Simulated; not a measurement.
**1 ML Cr on Mo(110), 2 substrate layers: which magnetic order is lowest**

Does 1 ML Cr on Mo(110), 2 substrate layers prefer parallel or opposed moments?

Program: an electronic-structure code. Level of theory: PBE; plane-wave spin-polarised DFT, collinear, PAW, self-consistent single point; PAW set soft_1. Results are calculated unless marked as measured.

### Step 1. Starting point

The cell holds 3 atoms: 2 Mo and 1 Cr. Its edges and angles: a = 2.725 Å, b = 2.725 Å, c = 18.348 Å, α = 90.0°, β = 90.0°, γ = 109.5°. pseudomorphic film on a typed substrate lattice, hard-sphere layer spacings, unrelaxed, 14 A of vacuum. Vacuum lies along c.

### Step 2. Start 1: ferro +

The first start has every moment pointing the same way.

The input, input.yaml:

```yaml
crystal:
  lattice:
    - [1.573415, -2.225145, 0.0]
    - [1.573415, 2.225145, 0.0]
    - [0.0, 0.0, 18.348301]
  atoms:
    - { symbol: Mo, position: [0.0, 0.0, 0.381507] }
    - { symbol: Mo, position: [0.5, 0.5, 0.502779] }
    - { symbol: Cr, position: [0.0, 0.0, 0.618493], spin: 2.5 }
magnetization:
  spin_polarized: true
kpoints:
  mp_grid: { grid: [14, 14, 1] }
hamiltonian:
  xc: pbe
  pseudopotentials: { kind: paw, paw: { folder: soft_1 } }
scf:
  occupations: { method: fermi_dirac, width: 0.15 }
  lower_state_search: "off"
checkpoint:
  write: ground.run
  compress: false
  write_wavefunctions: false
  write_every: 100000
```

On the command line:

```sh
$ dft run input.yaml --threads 4 --pin off --max-ram 8192MiB --backend cpu --events-out ev --progress --plain --runs-dir out
```

Numbers of over 12 decimals in the logs are rounded to 6 here.

What it wrote:

```text
band count auto-derived: 28 (N_el = 42.0; filled up to band 21; 27 by the electrons, moments and atoms)
Engine: dft, aarch64-unknown-linux-gnu
Pseudopotentials: kind: paw
Pseudopotential: Mo, paw, valence charge 14, recommended cutoff 420 eV (normal), soft_1/Mo.paw
Pseudopotential: Cr, paw, valence charge 14, recommended cutoff 420 eV (normal), soft_1/Cr.paw
Functional definition: PBE
  parameter kappa = 0.804
  parameter beta = 0.066725
  exchange = pbe_x(kappa = kappa, mu = beta*pi^2/3)
  correlation = pbe_c(beta = beta)
Crystal: 3 atoms, lattice volume = 128.478 Å³
Basis set: ecut = 420 eV, 2551 PW (Γ)
Bands: 28, of which v1, the nominal top of the filled ones, is band 21 counted from 1 (20 counted from 0)
Symmetry: 4 space group operations
Space group: Cmm2 (ITA 35), of the structure as read, at distance tolerance 5.0e-5 Å
Magnetic group: BNS 35.165 (UNI 263), of the structure as read, at distance tolerance 5.0e-5 Å
k-points: 57 of 196
Non-local potential: Mo, projectors of the file, l = 0: 3, l = 1: 2, l = 2: 2, l = 3: 1
Non-local potential: Cr, projectors of the file, l = 0: 3, l = 1: 2, l = 2: 3, l = 3: 1
PAW form: soft (Blöchl's): semilocal exchange-correlation on the pseudo side does not see the compensation charge
PAW one-centre angular grid: Mo, 590 points (default); XC on 64 Gauss nodes
PAW one-centre angular grid: Cr, 590 points (default); XC on 64 Gauss nodes
Initial density: superposition of atomic densities (neutral atoms: chi_scale 0, normalization atom)
Starting moments: Σ|m| = 2.5 μB on 1 of 3 sites
Initial wavefunctions: pseudopotential atomic-orbital guess
Functional: x = pbe(κ = 0.804, μ = 0.219515), c = pbe(β = 0.066725)
SCF iter   1: F=—  HF=-13290.567719 eV  |F-HF|=—  |Δ(HF+E_count)|=         —  Δρ=1.01e-1 (↑1.01e-1 ↓3.15e-2)  dr2=6.06e1  dr2_m=2.01e0  M=1.441 μB ∫|m|=1.745 μB  β_m=0.30  ethr=3.10e-3  ⟨swp⟩=7.2  Hψ=14912  notcnv=0
preconditioner: auto → LDOS  [metal: Δε(μ)=0.001 eV  Ē_g=4.628 eV  σ=0.150 eV  W_gap=0.00  n_scr=12 (ndim 8)  ℏωp=13.9 eV  f_vac=0.541  D(μ)=3.77/eV (n_scr^D=12)]
spin=Collinear: LDOS preconditioning applied to the charge; magnetization (m = ρ↑ − ρ↓) channel mixes plain (no charge-response kernel on spin).
SCF iter   2: F=—  HF=-13287.791210 eV  |F-HF|=—  |Δ(HF+E_count)|=    2.78e0  Δρ=4.79e-2 (↑4.79e-2 ↓2.06e-2)  dr2=2.05e1  dr2_m=4.32e-1  M=1.724 μB ∫|m|=2.052 μB  β_m=0.30  ethr=3.10e-3  ⟨swp⟩=2.6  Hψ=7270  notcnv=0
SCF iter   3: F=—  HF=-13286.895488 eV  |F-HF|=—  |Δ(HF+E_count)|=   8.96e-1  Δρ=1.40e-2 (↑1.28e-2 ↓1.40e-2)  dr2=6.90e-1  dr2_m=2.49e-2  M=2.058 μB ∫|m|=2.423 μB  β_m=1.00  ethr=3.10e-3  ⟨swp⟩=3.9  Hψ=7721  notcnv=0
SCF iter   4: F=—  HF=-13286.953964 eV  |F-HF|=—  |Δ(HF+E_count)|=   5.85e-2  Δρ=1.13e-2 (↑1.13e-2 ↓5.51e-3)  dr2=9.22e-1  dr2_m=2.11e-2  M=1.927 μB ∫|m|=2.383 μB  β_m=0.30  ethr=1.64e-3  ⟨swp⟩=2.7  Hψ=6559  notcnv=0
SCF iter   5: F=—  HF=-13286.938670 eV  |F-HF|=—  |Δ(HF+E_count)|=   1.53e-2  Δρ=3.32e-3 (↑3.32e-3 ↓2.63e-3)  dr2=1.60e-2  dr2_m=5.15e-3  M=1.940 μB ∫|m|=2.407 μB  β_m=1.00  ethr=1.64e-3  ⟨swp⟩=2.1  Hψ=3694  notcnv=0
SCF iter   6: F=—  HF=-13286.951787 eV  |F-HF|=—  |Δ(HF+E_count)|=   1.31e-2  Δρ=1.47e-3 (↑1.47e-3 ↓9.89e-4)  dr2=1.58e-2  dr2_m=3.60e-4  M=1.948 μB ∫|m|=2.438 μB  β_m=1.00  ethr=3.80e-5  ⟨swp⟩=3.3  Hψ=7051  notcnv=0
SCF iter   7: F=—  HF=-13286.953169 eV  |F-HF|=—  |Δ(HF+E_count)|=   1.38e-3  Δρ=1.37e-3 (↑1.37e-3 ↓9.77e-4)  dr2=1.82e-2  dr2_m=1.23e-4  M=1.953 μB ∫|m|=2.452 μB  β_m=1.00  ethr=3.76e-5  ⟨swp⟩=1.0  Hψ=3192  notcnv=0
SCF iter   8: F=—  HF=-13286.953283 eV  |F-HF|=—  |Δ(HF+E_count)|=   1.14e-4  Δρ=4.64e-4 (↑4.64e-4 ↓3.75e-4)  dr2=1.47e-4  dr2_m=1.79e-4  M=1.942 μB ∫|m|=2.445 μB  β_m=0.30  ethr=3.76e-5  ⟨swp⟩=1.0  Hψ=3197  notcnv=0
SCF iter   9: F=—  HF=-13286.953757 eV  |F-HF|=—  |Δ(HF+E_count)|=   4.74e-4  Δρ=5.99e-4 (↑5.99e-4 ↓3.87e-4)  dr2=2.99e-4  dr2_m=2.76e-4  M=1.936 μB ∫|m|=2.439 μB  β_m=0.30  ethr=3.50e-7  ⟨swp⟩=2.6  Hψ=6244  notcnv=0
SCF iter  10: F=—  HF=-13286.954049 eV  |F-HF|=—  |Δ(HF+E_count)|=   2.92e-4  Δρ=5.19e-4 (↑5.19e-4 ↓4.76e-4)  dr2=5.51e-5  dr2_m=2.89e-4  M=1.931 μB ∫|m|=2.435 μB  β_m=0.30  ethr=3.50e-7  ⟨swp⟩=1.8  Hψ=4391  notcnv=0
[...]
spin-set hold was let go at iteration 30 (at or past its limit, not by a criterion on the site moments or on the charge that they waited for): the magnetisation degrees of freedom join the quasi-Newton model from the next iteration; the mixer history was flushed
[...]
SCF iter  35: F=—  HF=-13286.955690 eV  |F-HF|=—  |Δ(HF+E_count)|=   1.74e-4  Δρ=2.45e-4 (↑1.97e-4 ↓2.45e-4)  dr2=3.60e-5  dr2_m=5.72e-5  M=1.742 μB ∫|m|=2.209 μB  β_m=0.24  ethr=5.59e-9  ⟨swp⟩=3.6  Hψ=7535  notcnv=0
SCF iter  36: F=—  HF=-13286.955812 eV  |F-HF|=—  |Δ(HF+E_count)|=   1.22e-4  Δρ=2.00e-4 (↑1.55e-4 ↓2.00e-4)  dr2=1.83e-5  dr2_m=3.48e-5  M=1.711 μB ∫|m|=2.171 μB  β_m=0.58  ethr=5.59e-9  ⟨swp⟩=3.6  Hψ=7688  notcnv=0
SCF iter  37: F=—  HF=-13286.956030 eV  |F-HF|=—  |Δ(HF+E_count)|=   2.18e-4  Δρ=1.41e-4 (↑6.85e-5 ↓1.41e-4)  dr2=1.87e-5  dr2_m=1.08e-5  M=1.636 μB ∫|m|=2.079 μB  β_m=0.72  ethr=5.59e-9  ⟨swp⟩=4.5  Hψ=9320  notcnv=0
SCF iter  38: F=—  HF=-13286.956179 eV  |F-HF|=—  |Δ(HF+E_count)|=   1.49e-4  Δρ=8.35e-5 (↑8.35e-5 ↓6.31e-5)  dr2=7.05e-6  dr2_m=5.81e-6  M=1.537 μB ∫|m|=1.958 μB  β_m=0.91  ethr=5.59e-9  ⟨swp⟩=4.6  Hψ=9580  notcnv=0
SCF iter  39: F=—  HF=-13286.956218 eV  |F-HF|=—  |Δ(HF+E_count)|=   3.92e-5  Δρ=7.87e-5 (↑7.87e-5 ↓4.92e-5)  dr2=2.50e-5  dr2_m=2.91e-6  M=1.485 μB ∫|m|=1.895 μB  β_m=0.96  ethr=5.59e-9  ⟨swp⟩=4.0  Hψ=8296  notcnv=0
SCF iter  40: F=—  HF=-13286.956233 eV  |F-HF|=—  |Δ(HF+E_count)|=   1.46e-5  Δρ=4.98e-5 (↑4.98e-5 ↓1.75e-5)  dr2=5.07e-6  dr2_m=6.29e-7  M=1.447 μB ∫|m|=1.848 μB  β_m=0.87  ethr=5.59e-9  ⟨swp⟩=3.6  Hψ=7747  notcnv=0
SCF iter  41: F=—  HF=-13286.956234 eV  |F-HF|=—  |Δ(HF+E_count)|=   1.31e-6  Δρ=6.15e-6 (↑5.31e-6 ↓6.15e-6)  dr2=3.82e-7  dr2_m=1.09e-8  M=1.432 μB ∫|m|=1.830 μB  β_m=0.76  ethr=5.59e-9  ⟨swp⟩=3.2  Hψ=6889  notcnv=0
iter 42 did not close the SCF: its close was put off for a magnetic moment that had not settled (scf_convergence_deferred on its scf_iter line)
SCF iter  42: F=-13286.956234 eV  HF=-13286.956234 eV  |F-HF|=5.70e-8  |Δ(HF+E_count)|=   1.15e-7  Δρ=3.88e-6 (↑3.88e-6 ↓3.85e-6)  dr2=6.98e-8  dr2_m=5.13e-9  M=1.430 μB ∫|m|=1.826 μB  β_m=0.83  ethr=2.38e-10  ⟨swp⟩=1.7  Hψ=10553  notcnv=0
SCF iter  43: F=-13286.956234 eV  HF=-13286.956234 eV  |F-HF|=9.69e-9  |Δ(HF+E_count)|=   7.34e-8  Δρ=2.04e-6 (↑2.04e-6 ↓1.83e-6)  dr2=1.42e-8  dr2_m=1.86e-9  M=1.426 μB ∫|m|=1.821 μB  ethr=1.66e-10  ⟨swp⟩=1.0  Hψ=11166  notcnv=0
SCF 1 converged in 43 iterations: F = -13286.956234 eV  dr2 = 1.42e-8
  greatest PAW one-centre occupation: 1.000 electrons in one spin orbital (limit 2), on the Cr atom at site 2 (counted from 0), in its partial waves of l = 0
SCF converged after 43 iterations
Magnetization: 1.4257 μB (21.7129 up, 20.2871 down)
Absolute magnetization: 1.8216 μB (∫|ρ↑−ρ↓|, with the PAW one-centre terms)
Spin contamination: 0.1671 ħ² per cell (⟨S²⟩ above its minimum at these occupations)
Per-site moments (μB) at R_I (Å): [(0.051488, 1.124156), (-0.151181, 1.090079), (1.356223, 1.090079)]
Free energy (F): -13286.956234 eV
Harris-Foulkes:  -13286.956234 eV  (|F-HF|=9.69e-9)
Internal energy: -13286.624289 eV  (E = F + TS)
E sigma→0 (E₀):  -13286.790262 eV
Entropy (-TS):   -0.331945 eV (-110.648 meV/atom)
Fermi energy:    3.999296 eV
--- Per-component energies (eV) ---
  E_band       = -935.239396
  E_kinetic    = 1138.586054
  E_local      = -32971.835773  (includes V_loc(G=0)·N_el)
  E_nonlocal   = 342.808076
  E_hartree    = 15863.775009
  E_xc         = -463.136828
  E_vxc        = -579.806445  (∫ρ·V_xc dr)
  E_paw        = -7644.223241  (= ΣΔE_a)
  E_vpaw       = -592.535503  (= ΣTr[D̂ρ^β])
  E_aug_tail   = 0.000949  (compensation charges beyond the density's cutoff)
  E_ewald      = 10447.401466
  E_smearing   = -0.331945  (= −TS)
  E_closure    = 0.000000  (closes the sum)
  Σ components = -13286.956234   (vs F -13286.956234, Δ=0.00e0)
```

Run time: 41 s. Hardware: 4 threads of Arm Neoverse V2, shared host; peak memory 0.55 GiB.

Site moment by atom:

| atom | site moment (μB) |
| --- | --- |
| Mo1 | 0.05 |
| Mo2 | -0.15 |
| Cr3 | 1.36 |

The run ends ferromagnetic, with moments up to 1.36 μB.

### Step 3. Start 2: antiferro q=(1/2,1/2,0) +−

Wavevectors q are in fractions of the reciprocal vectors of the first cell as typed.

Now an order with opposed moments, at the same cutoff and smearing.

This order needs a doubled cell of 6 atoms.

input.yaml, the sections that differ from step 2:

```yaml
crystal:
  lattice:
    - [3.14683, -4.45029, 0.0]
    - [3.14683, 0.0, 0.0]
    - [0.0, 0.0, 18.348301]
  atoms:
    - { symbol: Mo, position: [0.0, 0.0, 0.381507] }
    - { symbol: Mo, position: [0.5, 0.0, 0.381507] }
    - { symbol: Mo, position: [0.0, 0.5, 0.502779] }
    - { symbol: Mo, position: [0.5, 0.5, 0.502779] }
    - { symbol: Cr, position: [0.0, 0.0, 0.618493], spin: 2.5 }
    - { symbol: Cr, position: [0.5, 0.0, 0.618493], spin: -2.5 }
kpoints:
  mp_grid: { grid: [7, 14, 1] }
# magnetization, hamiltonian, scf, checkpoint: as in step 2
```

What it wrote:

```text
[...]
Crystal: 6 atoms, lattice volume = 256.955 Å³
Basis set: ecut = 420 eV, 5037 PW (Γ)
Bands: 56, of which v1, the nominal top of the filled ones, is band 42 counted from 1 (41 counted from 0)
[... 1 set-up line left out ...]
[...]
k-points: 32 of 98
[...]
Starting moments: Σ|m| = 5 μB on 2 of 6 sites
Starting magnetic order: antiferromagnet; a translation exchanges its spin sublattices: spin-degenerate at every k-point
[...]
SCF iter   1: F=—  HF=-26581.297264 eV  |F-HF|=—  |Δ(HF+E_count)|=         —  Δρ=6.87e-2 (↑6.87e-2 ↓6.87e-2)  dr2=9.95e1  dr2_m=3.04e0  M=0.000 μB ∫|m|=3.447 μB  β_m=0.30  ethr=3.10e-3  ⟨swp⟩=7.9  Hψ=7726  notcnv=0
[...]
SCF iter   7: F=—  HF=-26574.521121 eV  |F-HF|=—  |Δ(HF+E_count)|=   2.57e-2  Δρ=2.85e-3 (↑2.85e-3 ↓2.85e-3)  dr2=5.46e-2  dr2_m=1.21e-2  M=0.000 μB ∫|m|=6.426 μB  β_m=0.30  ethr=2.59e-5  ⟨swp⟩=2.0  Hψ=2183  notcnv=0
[...]
spin-set hold released at iteration 7 (site moments contracting): the magnetisation degrees of freedom join the quasi-Newton model from the next iteration; the mixer history was flushed
SCF iter   8: F=—  HF=-26574.545687 eV  |F-HF|=—  |Δ(HF+E_count)|=   2.46e-2  Δρ=2.38e-3 (↑2.38e-3 ↓2.38e-3)  dr2=3.14e-2  dr2_m=1.06e-2  M=0.000 μB ∫|m|=6.482 μB  β_m=0.65  ethr=2.59e-5  ⟨swp⟩=1.9  Hψ=1907  notcnv=0
[...]
SCF iter  16: F=-26574.580623 eV  HF=-26574.580623 eV  |F-HF|=3.05e-8  |Δ(HF+E_count)|=   3.39e-7  Δρ=3.59e-6 (↑3.59e-6 ↓3.59e-6)  dr2=5.06e-8  dr2_m=2.11e-8  M=0.000 μB ∫|m|=6.882 μB  ethr=5.88e-11  ⟨swp⟩=3.0  Hψ=3860  notcnv=0
SCF 1 converged in 16 iterations: F = -26574.580623 eV  dr2 = 5.06e-8
[...]
SCF converged after 16 iterations
Magnetization: 0.0000 μB (42.0000 up, 42.0000 down)
Absolute magnetization: 6.8827 μB (∫|ρ↑−ρ↓|, with the PAW one-centre terms)
[...]
Per-site moments (μB) at R_I (Å): [(0.091631, 1.124156), (-0.091631, 1.124156), (-0.260262, 1.090079), (0.260262, 1.090079), (2.737143, 1.090079), (-2.737143, 1.090079)]
Free energy (F): -26574.580623 eV
[...]
Internal energy: -26574.074339 eV  (E = F + TS)
E sigma→0 (E₀):  -26574.327481 eV
Entropy (-TS):   -0.506284 eV (-84.381 meV/atom)
Fermi energy:    4.023554 eV
[...]
```

The job ended after 17 s (4 threads; peak memory 0.92 GiB).

Site moment by atom:

| atom | site moment (μB) |
| --- | --- |
| Mo1 | 0.09 |
| Mo2 | -0.09 |
| Mo3 | -0.26 |
| Mo4 | 0.26 |
| Cr5 | 2.74 |
| Cr6 | -2.74 |

The run ends antiferromagnetic, with moments up to 2.74 μB, 111 meV an atom below the first run in free energy.

### Step 4. Order 3, typed as antiferro q=(0,1/2,0) +−

The density is converged from the given moments; the state reached depends on that start.

The cell is doubled to 6 atoms to hold this order.

This run holds the same structure in another cell (a 5.450 → 2.725 Å, b 3.147 → 5.450 Å, γ 54.7 → 109.5°).

input.yaml, the sections that differ from step 3:

```yaml
crystal:
  lattice:
    - [1.573415, -2.225145, 0.0]
    - [3.14683, 4.45029, 0.0]
    - [0.0, 0.0, 18.348301]
  atoms:
    - { symbol: Mo, position: [0.0, 0.0, 0.381507] }
    - { symbol: Mo, position: [0.0, 0.5, 0.381507] }
    - { symbol: Mo, position: [0.5, 0.25, 0.502779] }
    - { symbol: Mo, position: [0.5, 0.75, 0.502779] }
    - { symbol: Cr, position: [0.0, 0.0, 0.618493], spin: 2.5 }
    - { symbol: Cr, position: [0.0, 0.5, 0.618493], spin: -2.5 }
kpoints:
  mp_grid: { grid: [14, 7, 1] }
# magnetization, hamiltonian, scf, checkpoint: as in step 3
```

What it wrote:

```text
[...]
Crystal: 6 atoms, lattice volume = 256.955 Å³
Basis set: ecut = 420 eV, 5053 PW (Γ)
Bands: 56, of which v1, the nominal top of the filled ones, is band 42 counted from 1 (41 counted from 0)
Symmetry: 2 space group operations
[...]
k-points: 50 of 98
[...]
Starting moments: Σ|m| = 5 μB on 2 of 6 sites
[...]
Per-site moments (μB) at R_I (Å): [(-0.093382, 1.124156), (0.093382, 1.124156), (1.2886304376623623e-17, 1.090079), (-2.3963297100546888e-17, 1.090079), (2.613308, 1.090079), (-2.613308, 1.090079)]
Free energy (F): -26574.268781 eV
[...]
Internal energy: -26573.709223 eV  (E = F + TS)
E sigma→0 (E₀):  -26573.989002 eV
Entropy (-TS):   -0.559558 eV (-93.260 meV/atom)
Fermi energy:    4.054016 eV
[...]
[key lines of the parts left out:]
SCF converged after 18 iterations
Magnetization: 0.0000 μB (42.0000 up, 42.0000 down)
```

Run time: 27 s. Hardware: 4 threads; peak memory 1.1 GiB.

Site moment by atom:

| atom | site moment (μB) |
| --- | --- |
| Mo1 | -0.09 |
| Mo2 | 0.09 |
| Mo3 | 0.00 |
| Mo4 | 0.00 |
| Cr5 | 2.61 |
| Cr6 | -2.61 |

The run ends antiferromagnetic, with moments up to 2.61 μB, 59.4 meV an atom below the first run in free energy.

### Step 5. Ranking

Lowest of the starts tried; no proof of the ground state. Ranking, by row:

| typed order | final state | order kept | energy over the lowest (meV an atom) | energy (meV a magnetic atom) | largest moment (μB) | net moment (μB a cell) | atoms |
| --- | --- | --- | --- | --- | --- | --- | --- |
| antiferro q=(1/2,1/2,0) +- | antiferromagnetic | yes | 0 | 0 | 2.737 | 0 | 6 |
| antiferro q=(0,1/2,0) +- | antiferromagnetic | yes | 51.97 | 155.9 | 2.613 | 0 | 6 |
| ferro + | ferromagnetic | yes | 111.4 | 334.1 | 1.356 | 1.426 | 3 |

### Step 6. Against a Heisenberg model

Couplings from a run on the lowest state (constrained moments), for some of the shells:

| pair | distance (Å) | mean J (meV) | range within the shell (meV) |
| --- | --- | --- | --- |
| Cr–Cr | 2.73 | -43.2 | 0 |
| Cr–Cr | 3.15 | -6.45 | 0 |
| Cr–Cr | 4.45 | -9.81 | 0 |
| Cr–Cr | 5.22 | -1.40 | 0 |
| Cr–Cr | 5.45 | 0.520 | 0 |
| Cr–Cr | 6.29 | -0.666 | 0 |
| Cr–Cr | 6.86 | -0.324 | 0 |
| Cr–Cr | 7.71 | -0.276 | 0 |

With E = −Σ J e·e over ordered pairs, summed pair by pair out to 8.18 Å, the orders cost (meV a magnetic atom):

| typed order | self-consistent | from the couplings |
| --- | --- | --- |
| antiferro q=(1/2,1/2,0) +- | 0.0 | 0.0 |
| antiferro q=(0,1/2,0) +- | 155.9 | 112.6 |
| ferro + | 334.1 | 359.8 |

### Step 7. Outcome

* lowest state found: antiferromagnetic (typed antiferro q=(1/2,1/2,0) +−)
* largest site moment in that state: 2.74 μB
* net moment a cell in that state: 0 μB
* next state: antiferromagnetic, 156 meV a magnetic atom higher

**Reading.** Of the runs that finished, the antiferromagnetic state from the start «antiferro q=(1/2,1/2,0) +−» lies lowest, with moments up to 2.74 μB, 156 meV a magnetic atom below the next, another antiferromagnetic state. The couplings rank the orders as the self-consistent runs do; the largest miss is 43.3 meV, on an order at 156 meV.

What this leaves open: Only free energies at a smearing of 0.15 eV are compared; with states at the Fermi level the differences shift at zero width. Only the starts of this study were tried; further patterns, canted and longer-period orders are not in the ranking. The program's own search for lower states was off in the run that this rests on.

[Logs and program files are shortened in this print: banners, set-up blocks, solver, clock and traceback lines can be left out without a mark of their own.]

[Logs are printed without paths, hosts, clocks, repeated set-up lines and the standing remarks that a program may print on its own settings, such as how far it seeks lower states.]

[Hosts, paths, dates, database ids (printed as entryN), source tags and the programs' standing remarks are cut or masked in the printed files.]

[Where a cell is said to come from a database of computed structures, the database is the Materials Project.]
